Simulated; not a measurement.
# Hf2CF2 MXene monolayer in a perpendicular field, part 2 of 4

What dipole does a perpendicular field induce in the Hf2CF2 MXene monolayer? A positive field points along +c.

Plane-wave DFT, PBE-D4, built-in PAW (the session's first sound run).

So far. Step 2 (Relaxation): The lattice constant a goes from 3.289 to 3.260 Å.

### Step 3. Atoms held, field 0, start network

A sawtooth potential applies the field, turning back in the middle of the vacuum. With the dipole correction the typed value is the field outside the slab. The induced dipole is small, so the SCF threshold is tight.

The cell differs from the one that the last finished run ended in (c 40.191 → 23.105 Å).

Contents of input.yaml:

```yaml
crystal:
  lattice:
    - [3.2602568035, 0.0, 0.0]
    - [-1.6301284018, 2.8234652147, 0.0]
    - [0.0, 0.0, 23.1048599677]
  atoms:
    - { symbol: F, position: [0.3333333333, 0.6666666667, 0.3895284374] }
    - { symbol: Hf, position: [0.6666666667, 0.3333333333, 0.4480370872] }
    - { symbol: C, position: [0.0, 0.0, 0.5] }
    - { symbol: Hf, position: [0.3333333333, 0.6666666667, 0.5519629128] }
    - { symbol: F, position: [0.6666666667, 0.3333333333, 0.6104715626] }
kpoints:
  mp_grid: { grid: [18, 18, 1] }
  band_path:
    path: [[0, 0, 0], [0.5, 0, 0], [0.33333333, 0.33333333, 0], [0, 0, 0]]
    npoints: 16
hamiltonian:
  xc: pbe
  dispersion: d4
scf:
  occupations: { method: fermi_dirac, width: 0.02585 }
  convergence: { dr2_threshold: 1.0e-10 }
efield:
  axis: 3
  dipole_correction: true
  ramp_position: 0.97
  ramp_width: 0.06
  amplitude: 0
output:
  dos: { projected: true, e_range: [-6, 5] }
  bader: true
  write_potential: true
  write_density: true
  volumetric_format: npy
  elf: true
```

On the command line:

```sh
$ dft run input.yaml --threads 4 --pin off --max-ram 6144MiB --backend cpu --events-out ev --progress --plain --runs-dir out
```

Numbers of over 12 decimals in the logs are rounded to 6 here.

The log of the run:

```text
[...]
Crystal: 5 atoms, lattice volume = 212.685 Å³
Basis set: ecut = 420 eV, 4205 PW (Γ)
Bands: 42, of which v1, the nominal top of the filled ones, is band 35 counted from 1 (34 counted from 0)
Symmetry: 6 space group operations
k-points: 37 of 324 (time reversal used)
[...]
SCF iter   1: F=—  HF=-33316.327178 eV  |F-HF|=—  |Δ(HF+E_count)|=         —  Δρ=4.62e-3  dr2=4.34e-2  ethr=1.77e-3  p=0.000 e·Å  D=1.36e-13 V/Å  ΔV_dip=-0.00 eV  dr2_dipole=3.86e-9  V_vac-E_F(+/−)=3.72/3.72 eV  ⟨swp⟩=6.8  Hψ=6421  notcnv=0  defer=2
efield: sawtooth ramp at fractional position 0.9700 (set: `efield.ramp_position`, or a place that a band, a saddle search or an elastic batch's reference lends), width 0.0600; the density the first Hamiltonian is built on has a dipole p = 0.000 e·Å; the dipole correction subtracts the counter field D = 1.36e-13 V/Å, which shifts the + side's vacuum level by -0.00 eV against the − side's; the planar-averaged density in the ramp window peaks in size at 1.2e-5 e/Å³
[...]
SCF iter   2: F=—  HF=-33316.328647 eV  |F-HF|=—  |Δ(HF+E_count)|=   1.47e-3  Δρ=3.70e-3  dr2=2.04e-2  ethr=6.20e-5  p=0.000 e·Å  D=1.89e-5 V/Å  ΔV_dip=-0.00 eV  dr2_dipole=1.55e-9  V_vac-E_F(+/−)=3.49/3.49 eV  ⟨swp⟩=3.7  Hψ=3861  notcnv=0  defer=66
[...]
SCF iter  11: F=-33316.323866 eV  HF=-33316.323866 eV  |F-HF|=8.73e-11  |Δ(HF+E_count)|=  1.46e-11  Δρ=6.69e-8  dr2=6.97e-12  ethr=1.00e-12  p=0.000 e·Å  D=4.38e-9 V/Å  ΔV_dip=-0.00 eV  dr2_dipole=2.18e-15  V_vac-E_F(+/−)=3.60/3.60 eV  ⟨swp⟩=10.8  Hψ=5369  notcnv=0
SCF 1 converged in 11 iterations: F = -33316.323866 eV  dr2 = 6.97e-12
[...]
NSCF: frozen V_eff on 49 k-points
efield: sawtooth ramp at fractional position 0.9700 (kept from the solve that this one continues, or follows in the run), width 0.0600; the density the first Hamiltonian is built on has a dipole p = 0.000 e·Å; the dipole correction subtracts the counter field D = 4.38e-9 V/Å, which shifts the + side's vacuum level by -0.00 eV against the − side's; the planar-averaged density in the ramp window peaks in size at 1.4e-7 e/Å³
[...]
SCF converged after 11 iterations
Free energy (F): -33316.323866 eV
[...]
Internal energy: -33316.319091 eV  (E = F + TS)
E sigma→0 (E₀):  -33316.321479 eV
Entropy (-TS):   -0.004775 eV (-0.955 meV/atom)
Fermi energy:    2.816853 eV
Dipole field:    D = -0.000000 V/Å  (p = -0.000000 e·Å, saw-weighted, corrected)
Work function:   Φ+ = 3.5973 eV   Φ− = 3.5974 eV
Levels:          The Fermi level and band energies are counted from a zero that moves with the ramp; work functions are not
[...]
--- Band table (eV; the first three rows and the last of 37) ---
  k-point 0: bands = [... 31 lower, -2.1756, -0.6747, -0.6747, 2.9780, 2.9780, 3.3272, 4.1878, 4.2943, ... 3 higher]
  k-point 1: bands = [... 31 lower, -2.1406, -0.7891, -0.6834, 2.8221, 3.0515, 3.3485, 4.3070, 4.3574, ... 3 higher]
  k-point 2: bands = [... 31 lower, -2.0480, -1.0766, -0.7045, 2.4635, 3.2676, 3.4187, 4.4716, 4.5422, ... 3 higher]
  k-point 36: bands = [... 31 lower, -2.0779, -2.0779, -1.0556, 3.1759, 3.9813, 3.9813, 5.6780, 6.3043, ... 3 higher]
--- Bader charges: 5 sites ---
  site symbol  charge [e]  shift [e]
     0      F     -0.8006     0.0002
     1     Hf      1.9138     0.0018
     2      C     -2.2263     0.0032
     3     Hf      1.9138     0.0018
     4      F     -0.8006     0.0002
  estimated error of the sums over rays = 8.7e-4 e
```

Elapsed: 17 s, on 4 threads of Intel Xeon Platinum 8488C (Sapphire Rapids), shared host; peak memory 0.81 GiB.

Numbers from this step:

```
energy at zero smearing   : -33316.3215 eV
work function, upper face : 3.597 eV
dipole along the normal   : -6.64e-8 e·Å
```

Running mean over a fixed 2.7 Å (it still follows the layers) of the planar mean; the ramp of the sawtooth is left out. Table of electron's electrostatic potential energy less the Fermi level by z:

z (Å), electron's electrostatic potential energy less the Fermi level (eV) and a bar from the least value:
```
        4        3.6 ##############################
        5        3.6 ##############################
        6        3.6 ##############################
        7        3.4 ##############################
        8        0.5 ########################
        9       -4.8 #############
       10       -9.8 ###
       11      -11.2 
       12      -11.4 
       13      -10.1 ###
       14       -5.5 ############
       15        0.1 #######################
       16        3.3 #############################
       17        3.6 ##############################
       18        3.6 ##############################
       19        3.6 ##############################
       20        3.6 ##############################
```

The density of states has structure finer than the step of the table below, so its rows give means over 0.2 eV, whole bins alone (the curve runs from -6 to 1.99 eV). Peaks (eV: height): -5.06: 6.96, -4.68: 3.84, -4.46: 4.40, -4.04: 6.62, -3.90: 11.8, -3.57: 5.96, 0.26: 3.47.

The density of states by energy, zero at the Fermi level; means over each step:

| energy (eV) | density of states (states/eV a cell) |
| --- | --- |
| -5.4 | 0 |
| -5.2 | 2.85 |
| -5.0 | 3.77 |
| -4.8 | 2.49 |
| -4.6 | 1.87 |
| -4.4 | 3.50 |
| -4.2 | 2.67 |
| -4.0 | 5.54 |
| -3.8 | 3.57 |
| -3.6 | 4.08 |
| -3.4 | 0.119 |
| -3.2 | 0 |
| -3.0 | 0 |
| -2.8 | 0 |
| -2.6 | 0 |
| -2.4 | 0.295 |
| -2.2 | 0.647 |
| -2.0 | 0.684 |
| -1.8 | 0.749 |
| -1.6 | 0.793 |
| -1.4 | 0.852 |
| -1.2 | 0.920 |
| -1.0 | 1.01 |
| -0.8 | 1.39 |
| -0.6 | 0.907 |
| -0.4 | 0.705 |
| -0.2 | 0.544 |
| 0.0 | 1.16 |
| 0.2 | 1.61 |
| 0.4 | 1.17 |
| 0.6 | 1.45 |
| 0.8 | 1.26 |
| 1.0 | 1.23 |
| 1.2 | 0.998 |
| 1.4 | 1.05 |
| 1.6 | 1.80 |
| 1.8 | 2.48 |

Projected DOS per atom over height of the atomic layer and energy from the Fermi level. Layers: F Hf C Hf F from below.

Ten even steps from '_' (0.00 states/eV) to '@' (2.54 states/eV), each cell a mean:
```
__--__--__
__::__::__
__..__..__
__::__::__
__::__::__
__..__..__
__..__..__
__..__..__
__..__..__
__..__..__
__..__..__
__..__..__
__________
__________
__________
__::**::__
__--@@--__
__::++::__
__..==..__
..::**::..
__________
__________
```
Columns: height of the atomic layer (Å) from 9 to 14.1 (not evenly spaced); rows upwards: energy from the Fermi level (eV) from -5.96 to 1.96.

The electronic bands at the labelled points (eV, zero at the Fermi level):

| point | band 32 | band 33 | band 34 | band 35 | band 36 | band 37 | band 38 | band 39 |
| --- | --- | --- | --- | --- | --- | --- | --- | --- |
| Γ | -4.99 | -3.49 | -3.49 | 0.16 | 0.16 | 0.51 | 1.37 | 1.48 |
| halfway | -4.73 | -4.46 | -3.56 | -1.44 | 1.05 | 1.52 | 1.92 | 2.28 |
| M | -5.26 | -3.88 | -3.51 | -2.45 | 2.45 | 3.15 | 3.48 | 3.65 |
| halfway | -5.18 | -4.28 | -3.89 | -1.27 | 1.79 | 2.62 | 2.76 | 3.41 |
| K | -4.89 | -4.89 | -3.87 | 0.36 | 1.16 | 1.16 | 2.86 | 3.49 |
| halfway | -4.75 | -4.41 | -3.94 | -0.69 | -0.18 | 2.38 | 2.48 | 2.52 |
| Γ | -4.99 | -3.49 | -3.49 | 0.16 | 0.16 | 0.51 | 1.37 | 1.48 |

Valence density in the ca plane at fractional y = 0.333, with atoms of Hf and F within 0.2 Å of it. It is the smooth field of the valence electrons, not physical close to the nuclei.

Ten steps, logarithmic in the rise over the least value, from '0' (0 e/Å³) to '9' (29 e/Å³), each cell a mean:
```
00000000000000000000002454211111122210000000
00000000000000000000015787411101146631000000
00000000000000000000016998521001257741000000
00000000000000000000014787411101146531000000
00000000000000000000012443211111112210000000
00000000000000000000111111122222100000000000
00000000000000000001111011122233200000000000
00000000000000000000111111122222100000000000
```
Columns run along c (16.0 Å, from fractional 0.07 to 0.77 of the cell), rows up along a (3.3 Å). Atoms in or near the plane, at fractional coordinates: Hf at (0.45, 0.67), F at (0.61, 0.67).

ELF in the ca plane at fractional y = 0.333, with atoms of Hf and F within 0.2 Å of it. It is the smooth field of the valence electrons, not physical close to the nuclei.

Ten even steps from '0' (0.00) to '9' (0.83), each cell a mean:
```
00000000000000011114653244211378742000000000
00000000000000000049997224213899973100000000
00000000000000000169999324314877984100000000
00000000000000000038997224212799973100000000
00000000000000012113553354211367641000000000
00000000000000135421124763222111100000000000
00000000000000246531147873233100000000000000
00000000000000134411124663221012210000000000
```
Columns run along c (16.0 Å, from fractional 0.13 to 0.82 of the cell), rows up along a (3.3 Å). Atoms in or near the plane, at fractional coordinates: Hf at (0.45, 0.67), F at (0.61, 0.67).

Electrostatic potential energy in the ca plane at fractional y = 0.333, with atoms of Hf and F within 0.2 Å of it. With pseudopotentials it is smooth inside the atoms' cores, unlike the true potential.

Values in eV, 5 rows by 16 columns, each cell a mean:
```
  6   6   6   6   6   6   6   0 -24 -18   1  -1 -10   4   6   6
  6   6   6   6   6   6   5  -3 -33 -29   1   1 -34  -5   6   6
  6   6   6   6   6   6   6   0 -25 -19   1  -1 -12   3   6   6
  6   6   6   6   6   6   6   3  -2  -1  -3 -10   1   6   6   6
  6   6   6   6   6   6   6   3  -2   0  -3 -10   1   6   6   6
```
Columns run along c (16.0 Å, from fractional 0.07 to 0.77 of the cell; values clipped at the 3rd and 97th percentile), rows up along a (3.3 Å). Atoms in or near the plane, at fractional coordinates: Hf at (0.45, 0.67), F at (0.61, 0.67).

The work function of the upper face is 3.60 eV.

### Step 4. Single point, field 0.1 V/Å

Changes to input.yaml since step 3:

```diff
@@ -25,8 +25,6 @@
   dipole_correction: true
-  ramp_position: 0.97
-  ramp_width: 0.06
-  amplitude: 0
+  ramp_position: 0.9251
+  ramp_width: 0.1498
+  amplitude: 0.1
 output:
-  dos: { projected: true, e_range: [-6, 5] }
-  bader: true
   write_potential: true
@@ -34,2 +32 @@
   volumetric_format: npy
-  elf: true
```

The log of the run:

```text
[...]
Crystal: 5 atoms, lattice volume = 212.685 Å³
Basis set: ecut = 420 eV, 4205 PW (Γ)
Bands: 42, of which v1, the nominal top of the filled ones, is band 35 counted from 1 (34 counted from 0)
Symmetry: 6 space group operations
k-points: 37 of 324 (time reversal used)
[...]
k-point 0: bands = [... 31 lower, -2.1756, -0.6749, -0.6749, 2.9778, 2.9778, 3.3269, 4.1585, 4.3186, ... 3 higher]
  k-point 1: bands = [... 31 lower, -2.1406, -0.7893, -0.6837, 2.8218, 3.0513, 3.3482, 4.2636, 4.3957, ... 3 higher]
  k-point 2: bands = [... 31 lower, -2.0481, -1.0768, -0.7047, 2.4632, 3.2673, 3.4184, 4.4358, 4.5727, ... 3 higher]
  k-point 36: bands = [... 31 lower, -2.0794, -2.0769, -1.0559, 3.1757, 3.9799, 3.9822, 5.6778, 6.2977, ... 3 higher]
[key lines of the parts left out:]
SCF converged after 15 iterations
Free energy (F): -33316.325215 eV
Fermi energy:    2.816584 eV
Dipole field:    D = 0.022952 V/Å  (p = 0.026977 e·Å, saw-weighted, corrected)
```

It took 11 s on 4 threads; peak memory 0.77 GiB; 43 s of CPU time.

The dipole is 0.0270 e·Å.

### Step 5. Atoms held, field -0.1 V/Å

Changes to input.yaml since step 4:

```diff
@@ -27,3 +27,3 @@
   ramp_width: 0.1498
-  amplitude: 0.1
+  amplitude: -0.1
 output:
```

The log of the run:

```text
[...]
Crystal: 5 atoms, lattice volume = 212.685 Å³
Basis set: ecut = 420 eV, 4205 PW (Γ)
Bands: 42, of which v1, the nominal top of the filled ones, is band 35 counted from 1 (34 counted from 0)
Symmetry: 6 space group operations
k-points: 37 of 324 (time reversal used)
[...]
k-point 0: bands = [... 31 lower, -2.1756, -0.6749, -0.6749, 2.9778, 2.9778, 3.3269, 4.1585, 4.3186, ... 3 higher]
  k-point 1: bands = [... 31 lower, -2.1406, -0.7893, -0.6837, 2.8218, 3.0513, 3.3482, 4.2636, 4.3957, ... 3 higher]
  k-point 2: bands = [... 31 lower, -2.0481, -1.0768, -0.7047, 2.4632, 3.2673, 3.4184, 4.4358, 4.5727, ... 3 higher]
  k-point 36: bands = [... 31 lower, -2.0794, -2.0769, -1.0559, 3.1757, 3.9799, 3.9822, 5.6778, 6.2977, ... 3 higher]
[key lines of the parts left out:]
SCF converged after 15 iterations
Free energy (F): -33316.325215 eV
Fermi energy:    2.816584 eV
Dipole field:    D = -0.022952 V/Å  (p = -0.026977 e·Å, saw-weighted, corrected)
```

Wall time 11 s (4 threads); peak memory 0.77 GiB.

The dipole is -0.0270 e·Å.

### Step 6. Single point, field 0.5 V/Å

Changes to input.yaml since step 5:

```diff
@@ -25,5 +25,5 @@
   dipole_correction: true
-  ramp_position: 0.9251
-  ramp_width: 0.1498
-  amplitude: -0.1
+  ramp_position: 0.8544
+  ramp_width: 0.2911
+  amplitude: 0.5
 output:
```

The log of the run:

```text
[...]
Crystal: 5 atoms, lattice volume = 212.685 Å³
Basis set: ecut = 420 eV, 4205 PW (Γ)
Bands: 42, of which v1, the nominal top of the filled ones, is band 35 counted from 1 (34 counted from 0)
Symmetry: 6 space group operations
k-points: 37 of 324 (time reversal used)
[...]
k-point 0: bands = [... 31 lower, -2.1760, -0.6801, -0.6801, 2.9720, 2.9720, 3.3189, 3.8284, 4.4824, ... 3 higher]
  k-point 1: bands = [... 31 lower, -2.1412, -0.7945, -0.6889, 2.8146, 3.0455, 3.3419, 3.9120, 4.5840, ... 3 higher]
  k-point 2: bands = [... 31 lower, -2.0495, -1.0821, -0.7100, 2.4564, 3.2615, 3.4114, 4.0950, 4.7506, ... 3 higher]
  k-point 36: bands = [... 31 lower, -2.0897, -2.0771, -1.0617, 3.1690, 3.9688, 3.9803, 5.6730, 6.2653, ... 3 higher]
[key lines of the parts left out:]
SCF converged after 16 iterations
Free energy (F): -33316.357605 eV
Fermi energy:    2.810329 eV
Dipole field:    D = 0.114879 V/Å  (p = 0.135026 e·Å, saw-weighted, corrected)
```

Wall time 12 s (4 threads); peak memory 0.78 GiB; 46 s of CPU time.

The dipole is 0.135 e·Å.

### Step 7. Atoms held, field -0.3 V/Å

Changes to input.yaml since step 6:

```diff
@@ -25,6 +25,8 @@
   dipole_correction: true
-  ramp_position: 0.8544
-  ramp_width: 0.2911
-  amplitude: 0.5
+  ramp_position: 0.922
+  ramp_width: 0.156
+  amplitude: -0.3
 output:
+  dos: { projected: true, e_range: [-6, 5] }
+  bader: true
   write_potential: true
@@ -32 +34,2 @@
   volumetric_format: npy
+  elf: true
```

The log of the run:

```text
[...]
Crystal: 5 atoms, lattice volume = 212.685 Å³
Basis set: ecut = 420 eV, 4205 PW (Γ)
Bands: 42, of which v1, the nominal top of the filled ones, is band 35 counted from 1 (34 counted from 0)
Symmetry: 6 space group operations
k-points: 37 of 324 (time reversal used)
[...]
k-point 36: bands = [... 31 lower, -2.0838, -2.0762, -1.0579, 3.1734, 3.9753, 3.9822, 5.6761, 6.2827, ... 3 higher]
--- Bader charges: 5 sites ---
  site symbol  charge [e]  shift [e]
     0      F     -0.7947     0.0002
     1     Hf      1.9240     0.0018
     2      C     -2.2263     0.0032
     3     Hf      1.9036     0.0018
     4      F     -0.8065     0.0002
  estimated error of the sums over rays = 9.3e-4 e
[key lines of the parts left out:]
SCF converged after 15 iterations
Free energy (F): -33316.336008 eV
Fermi energy:    2.814416 eV
Dipole field:    D = -0.068878 V/Å  (p = -0.080958 e·Å, saw-weighted, corrected)
```

Wall time 19 s (4 threads); peak memory 0.75 GiB; 75 s of CPU time.

The dipole is -0.0810 e·Å.

### Step 8. Response, atoms held

This step: plane-wave DFT, PBE-D4, built-in PAW; response to a field along the normal, atoms held.

The dipoles give the slope, and the difference of two potentials shows where the field is screened.

Numbers from this step:

```yaml
equivalent_conductor_thickness_p_eps_0ae: 5.303 Å
distance_between_the_outer_atoms: 5.105 Å
```

Dipole of the cell against applied field:

| applied field (V/Å) | dipole of the cell (e·Å) |
| --- | --- |
| -0.300 | -0.0810 |
| -0.100 | -0.0270 |
| 0.000 | 0 |
| 0.100 | 0.0270 |
| 0.500 | 0.135 |

Local field over the applied field, running mean. From the potentials at -0.1 and 0.1 V/Å; running mean over 2.5 Å. The local field over applied field by z:

z (Å), local field over applied field and a bar:
```
      4.5       1.00 ##############################
      5.0       1.00 ##############################
      5.5       1.00 ##############################
      6.0       1.00 ##############################
      6.5       0.99 ##############################
      7.0       0.95 ############################
      7.5       0.87 ##########################
      8.0       0.75 ######################
      8.5       0.61 ##################
      9.0       0.46 #############
      9.5       0.31 #########
     10.0       0.19 #####
     10.5       0.11 ###
     11.0       0.05 #
     11.5       0.02 
     12.0       0.04 #
     12.5       0.09 ##
     13.0       0.17 #####
     13.5       0.28 ########
     14.0       0.43 ############
     14.5       0.58 #################
     15.0       0.73 ######################
     15.5       0.85 #########################
     16.0       0.94 ############################
     16.5       0.98 #############################
     17.0       0.99 ##############################
     17.5       1.00 ##############################
     18.0       1.00 ##############################
     18.5       1.00 ##############################
     19.0       1.00 ##############################
```

The induced electron density oscillates, so the rows of the table below give means over windows of 0.5 Å about each position, cut where the curve ends. Its maxima inside the range that stand out by 2 % of the span (Å: e/Å³ per V/Å): 8.38: 0.00311, 9.10: 0.00200, 10.25: 0.00155, 13.57: -7.1e-4, 14.30: -0.00144. Its minima: 8.81: 0.00144, 9.53: 7.1e-4, 12.85: -0.00155, 14.01: -0.00200, 14.73: -0.00311.

Electrons, planar mean, per unit field. The induced electron density by z; means over each step:

z (Å), induced electron density (e/Å³ per V/Å) and a bar from the least value:
```
      4.5    0.00000 ##############
      5.0    0.00000 ##############
      5.5    0.00000 ##############
      6.0    0.00002 ##############
      6.5    0.00006 ###############
      7.0    0.00022 ###############
      7.5    0.00073 ##################
      8.0    0.00198 ##########################
      8.5    0.00268 ##############################
      9.0    0.00172 ########################
      9.5    0.00100 ####################
     10.0    0.00125 ######################
     10.5    0.00107 ####################
     11.0    0.00048 #################
     11.5    0.00006 ###############
     12.0   -0.00042 ############
     12.5   -0.00087 #########
     13.0   -0.00136 ######
     13.5   -0.00089 #########
     14.0   -0.00167 ####
     14.5   -0.00242 
     15.0   -0.00231 #
     15.5   -0.00092 #########
     16.0   -0.00028 #############
     16.5   -0.00008 ##############
     17.0   -0.00002 ##############
     17.5   -0.00001 ##############
     18.0    0.00000 ##############
     18.5    0.00000 ##############
     19.0    0.00000 ##############
```

By hand: between -0.1 and 0.1 V/Å the dipole changes by 0.05395 e·Å, a slope of 0.2698 e·Å²/V. A perfect conductor of thickness t has p = ε₀AEt, so t = 180.95 × 0.2698 / 9.205 = 5.30 Å (e/ε₀ = 180.95 V·Å, A in Å²).

The induced dipole is that of a conductor 5.30 Å thick.

(Continued in part 3 of 4.)

[Logs are printed without paths, hosts, clocks, repeated set-up lines and the standing remarks that a program may print on its own settings, such as how far it seeks lower states.]

[Hosts, paths, dates, database ids (printed as entryN), source tags and the programs' standing remarks are cut or masked in the printed files.]

[Maps of the electrostatic potential energy from the program leave out the sawtooth potential of an applied field or a dipole correction, so their vacuum need not be flat; planar profiles and work functions include it.]

[The density of states shown here was stored with 400 of the rows of the run's finer table, so its peaks can read low, often by over a quarter, or be missed, and its means over a window can be off by a tenth or more.]
